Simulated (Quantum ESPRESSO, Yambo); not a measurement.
# TlTe (GaSe-type monolayer): Bethe-Salpeter spectra with Yambo, part 4 of 4

Aim: the absorption spectrum of TlTe (GaSe-type monolayer) with electron-hole interaction, and what each part of the kernel does.

Quantum ESPRESSO 7.5 and Yambo 5.3.0; PBE and many-body steps on it, plane waves. Known limits of the many-body steps: not at the basis limit; exchange with frozen shells missing; no spin-orbit coupling; bindings not settled in the k mesh.

So far. Step 15 (k mesh (9×9×1)): The lowest state lies at 0.774 eV, 0.481 eV under the direct gap. Step 16 (Empty states on the mesh, 9×9×1 mesh, 40 bands): On this mesh the gap is 0.416 eV.

## (17) Conversion and set-up

This step: Yambo 5.3.0; conversion and set-up on PBE, plane waves, norm-conserving pseudopotentials.

Started as:

```bash
$ (cd o/x.save; p2y > p2y.log; mv SAVE ../..); yambo > setup.log
```

Log:

```text
 Yambo, version 5.3.0

 [02] CORE Variables Setup
 =========================

  [02.01] Unit cells
  ==================

  Cell kind             :  HCP
  Atoms in the cell     :  Tl  Te
  number of Tl atoms    :  2
  number of Te atoms    :  2

  List of atomic masses
  Mass of Tl    :  204.3800
  Mass of Te    :  127.6000

  List of atomic coordinates    : [cc]
  Tl1       : -0.24035E-09   4.9573       20.712      order 1
  Tl2       : -0.24035E-09   4.9573       15.192      order 2
  Te1       :   4.29319   2.47867  23.31768  order 3
[...]
K/Q-points units:
 rlu = crystal or reduced units; cc = cartesian coordinates; iku = interal k-units

 Q [ 1]         [rlu]:  0.000000  0.000000  0.000000
 Q [ 2]         [rlu]:  0.21216E-18  0.11111       0.0000
 Q [ 3]         [rlu]:  0.42431E-18  0.22222       0.0000
[...]
Q [ 8]         [rlu]:  0.111111  0.333333  0.000000
 Q [ 9]         [rlu]:  0.111111  0.444444  0.000000
 Q [10]         [rlu]:  0.222222  0.222222  0.000000
 Q [11]         [rlu]:  0.222222  0.333333  0.000000
 Q [12]         [rlu]:  0.333333  0.333333  0.000000

  [03.01] X indexes
  =================

   [03.01.01] Sigma indexes
   ========================

 [06] Game Over & Game summary
```

Hardware: 1 MPI rank of Arm Neoverse V2, shared host.

## (18) k mesh (9×9×1)

This step: Bethe-Salpeter equation on PBE with a scissors shift, plane waves, norm-conserving pseudopotentials.

Contents of bse11.in:

```
optics
bss
bse
em1s
dipoles
rim_cut
rim_w
RandQpts= 3000000
RandGvec= 100 RL
CUTGeo= "slab z"
RandGvecW= 9 RL
Chimod= "HARTREE"
BSKmod= "SEX"
BSEmod= "resonant"
BSSmod= "h"
BSENGexx= 30 Ry
BSENGBlk= 4 Ry
% BSEQptR
 1 | 1 |
%
% BSEBands
 25 | 31 |
%
% BEnRange
 0 | 4 | eV
%
% BDmRange
 0.1 | 0.1 | eV
%
BEnSteps= 81
% BLongDir
 1 | 0 | 0 |
%
% BndsRnXs
 1 | 40 |
%
NGsBlkXs= 4 Ry
% LongDrXs
 1 | 1 | 0 |
%
% KfnQP_E
 0.739 | 1.0 | 1.0 |
%
BSHayTrs= -0.02
```

Started as:

```bash
$ OMP_NUM_THREADS=1 mpirun -n 4 yambo -F bse11.in -J bse11 -C bse11 > bse11.log
```

Log:

```text
 Yambo, version 5.3.0

 [02] CORE Variables Setup
 =========================

  [... cell, symmetries and grids as in the set-up ...]

  [02.05] Energies & Occupations
  ==============================

  [X] === General ===
  [X] Electronic Temperature                        :  0.000000  0.000000 [eV K]
  [X] Bosonic    Temperature                        :  0.000000  0.000000 [eV K]
  [X] Finite Temperature mode                       : no
  [X] El. density                                   :  0.17073E+24 [cm-3]
[...]
< -Wc [G = 9,G`=0] >-0.364379E-5  0.00000

    [09.01.05.04] Screened interaction header I/O
    =============================================

    [09.01.05.05] Main kernel loop
    ==============================

    [09.01.05.06] Wave-Function Phases
    ==================================

    [BSE] WF phases found       :  85.91270 [o/o]

   [09.01.06] BSE solver(s) @q1
   ============================

   [09.01.07] Haydock Solver in the optics basis @q1 using the hermitian scheme
   ============================================================================

   Accuracy (requested)      : -0.020000 [o/o]
   Iterations                :   45

 [12] Game Over & Game summary
```

Numbers from this step:

```
transitions in the window           : 810
direct gap of the transition levels : 1.254 eV
```

The window of bands is narrower than in the first exciton run, so this row is not like for like with it.

## (19) The runs together

| run | mesh | transitions | broadening (eV) | direct gap (eV) | lowest state (eV) | binding (eV) | tallest peak (eV) | height |
| --- | --- | --- | --- | --- | --- | --- | --- | --- |
| excitons | 6×6×1 | 1080 | 0.1 | 1.254 | 0.760 | 0.494 | 0.95 | 41.1 |
| levels from G0W0 | 6×6×1 | 360 | 0.1 | 1.254 | 0.768 | 0.487 | 0.85 | 38.3 |
| triplet (no exchange term) | 6×6×1 | 360 | 0.1 | 1.254 | 0.664 | 0.590 | - | - |
| beyond Tamm-Dancoff | 6×6×1 | 360 | 0.1 | 1.254 | 0.745 | 0.509 | 0.95 | 38.3 |
| finite momentum (q 2) | 6×6×1 | 360 | 0.1 | - | 0.684 | - | 3.50 | 1.23 |
| finite momentum (q 3) | 6×6×1 | 360 | 0.1 | - | 0.877 | - | - | - |
| RPA with local fields (no direct term) | 6×6×1 | 1080 | 0.1 | 1.254 | - | - | 1.50 | 32.7 |
| k mesh (9×9×1) | 9×9×1 | 1620 | 0.1 | 1.254 | 0.774 | 0.481 | 2.00 | 43.0 |
| k mesh (9×9×1) | 9×9×1 | 810 | 0.1 | 1.254 | - | - | 2.00 | 41.3 |

## (20) Outcome

| Property | Result |
| --- | --- |
| excitons | lowest state 0.760 eV (not settled in the k mesh) |
| levels from G0W0 | lowest state 0.768 eV (not settled in the k mesh) |
| triplet (no exchange term) | lowest state 0.664 eV (not settled in the k mesh) |
| beyond Tamm-Dancoff | lowest state 0.745 eV (not settled in the k mesh) |
| finite momentum (q 2) | lowest state 0.684 eV (not settled in the k mesh) |
| finite momentum (q 3) | lowest state 0.877 eV (not settled in the k mesh) |
| RPA with local fields (no direct term) | tallest peak 1.5 eV |
| k mesh (9×9×1) | lowest state 0.774 eV (not settled in the k mesh) |
| k mesh (9×9×1) | tallest peak 2.0 eV |

What this shows: On the 6×6×1 mesh the lowest exciton lies at 0.760 eV, 0.494 eV below the direct gap. That state is dark or weak; the first strong one lies at 0.943 eV. Bindings below are those of the lowest state. Levels from G0W0, against «excitons (6×6×1)»: the lowest state moves by +0.008 eV (keys changed: BSEBands, BEnSteps, BEnRange, KfnQP_E and the band window). Triplet (no exchange term), against «excitons (6×6×1)»: the lowest state moves by −0.096 eV (keys changed: BSEBands, BSENGexx, BEnSteps, BEnRange and the band window). Triplets are dark. Beyond Tamm-Dancoff, against «excitons (6×6×1)»: the lowest state moves by −0.015 eV (keys changed: BSEBands, BSEmod, BEnSteps, BEnRange and the band window). Finite momentum (q 2), against «excitons (6×6×1)»: the lowest state moves by −0.076 eV (keys changed: BSEBands, BSEQptR, BEnSteps, BEnRange and the band window). Finite momentum (q 3), against «excitons (6×6×1)»: the lowest state moves by +0.117 eV (keys changed: BSEBands, BSEQptR, BEnSteps, BEnRange and the band window). RPA with local fields (no direct term), against «excitons (6×6×1)»: the tallest peak goes from 0.95 eV to 1.50 eV (keys changed: BSKmod, BSSmod and BSHayTrs). k mesh (9×9×1), against «excitons (6×6×1)»: the lowest state moves by +0.014 eV (keys changed: BndsRnXs, BSEBands, BEnSteps, BEnRange, the mesh and the band window). k mesh (9×9×1), against «k mesh (9×9×1)»: the tallest peak stays (keys changed: BSEBands, BSSmod, BEnSteps, BEnRange, BSHayTrs and the band window). A rigid shift treats all transitions alike. In the G0W0 table the openings from the upper filled bands to the empty bands at the same k run from +0.66 to +1.10 eV (median +0.87), where the shift is +0.74 eV, so peaks stand off by such differences. Lines within a few meV of each other can be one level split by numerical noise, or distinct levels. Screening is static and electronic alone, and only transitions inside the band window count. Where an edge is built on 6p states of lead, bismuth or thallium, scalar-relativistic gaps usually stand too wide, by a few tenths to over one eV. The norm-conserving file of at least one element keeps a d shell over frozen s and p shells of the same row. Exchange with those shells is missing from the self-energy, an error of 0.3 to 0.9 eV in cases checked, whose sign depends on which edge lies on those atoms. The many-body steps are scalar-relativistic: spin-orbit coupling is not in them.

[Paths, hosts, dates, memory and timing lines, banners, echoed tables and standing remarks are left out of the program output.]

[Logs are printed without paths, hosts, clocks, repeated set-up lines and the standing remarks that a program may print on its own settings, such as how far it seeks lower states.]

[Runs of the session that timed out or met a known fault of the program may be left out.]

[Hosts, paths, dates, database ids (printed as entryN), source tags and the programs' standing remarks are cut or masked in the printed files.]
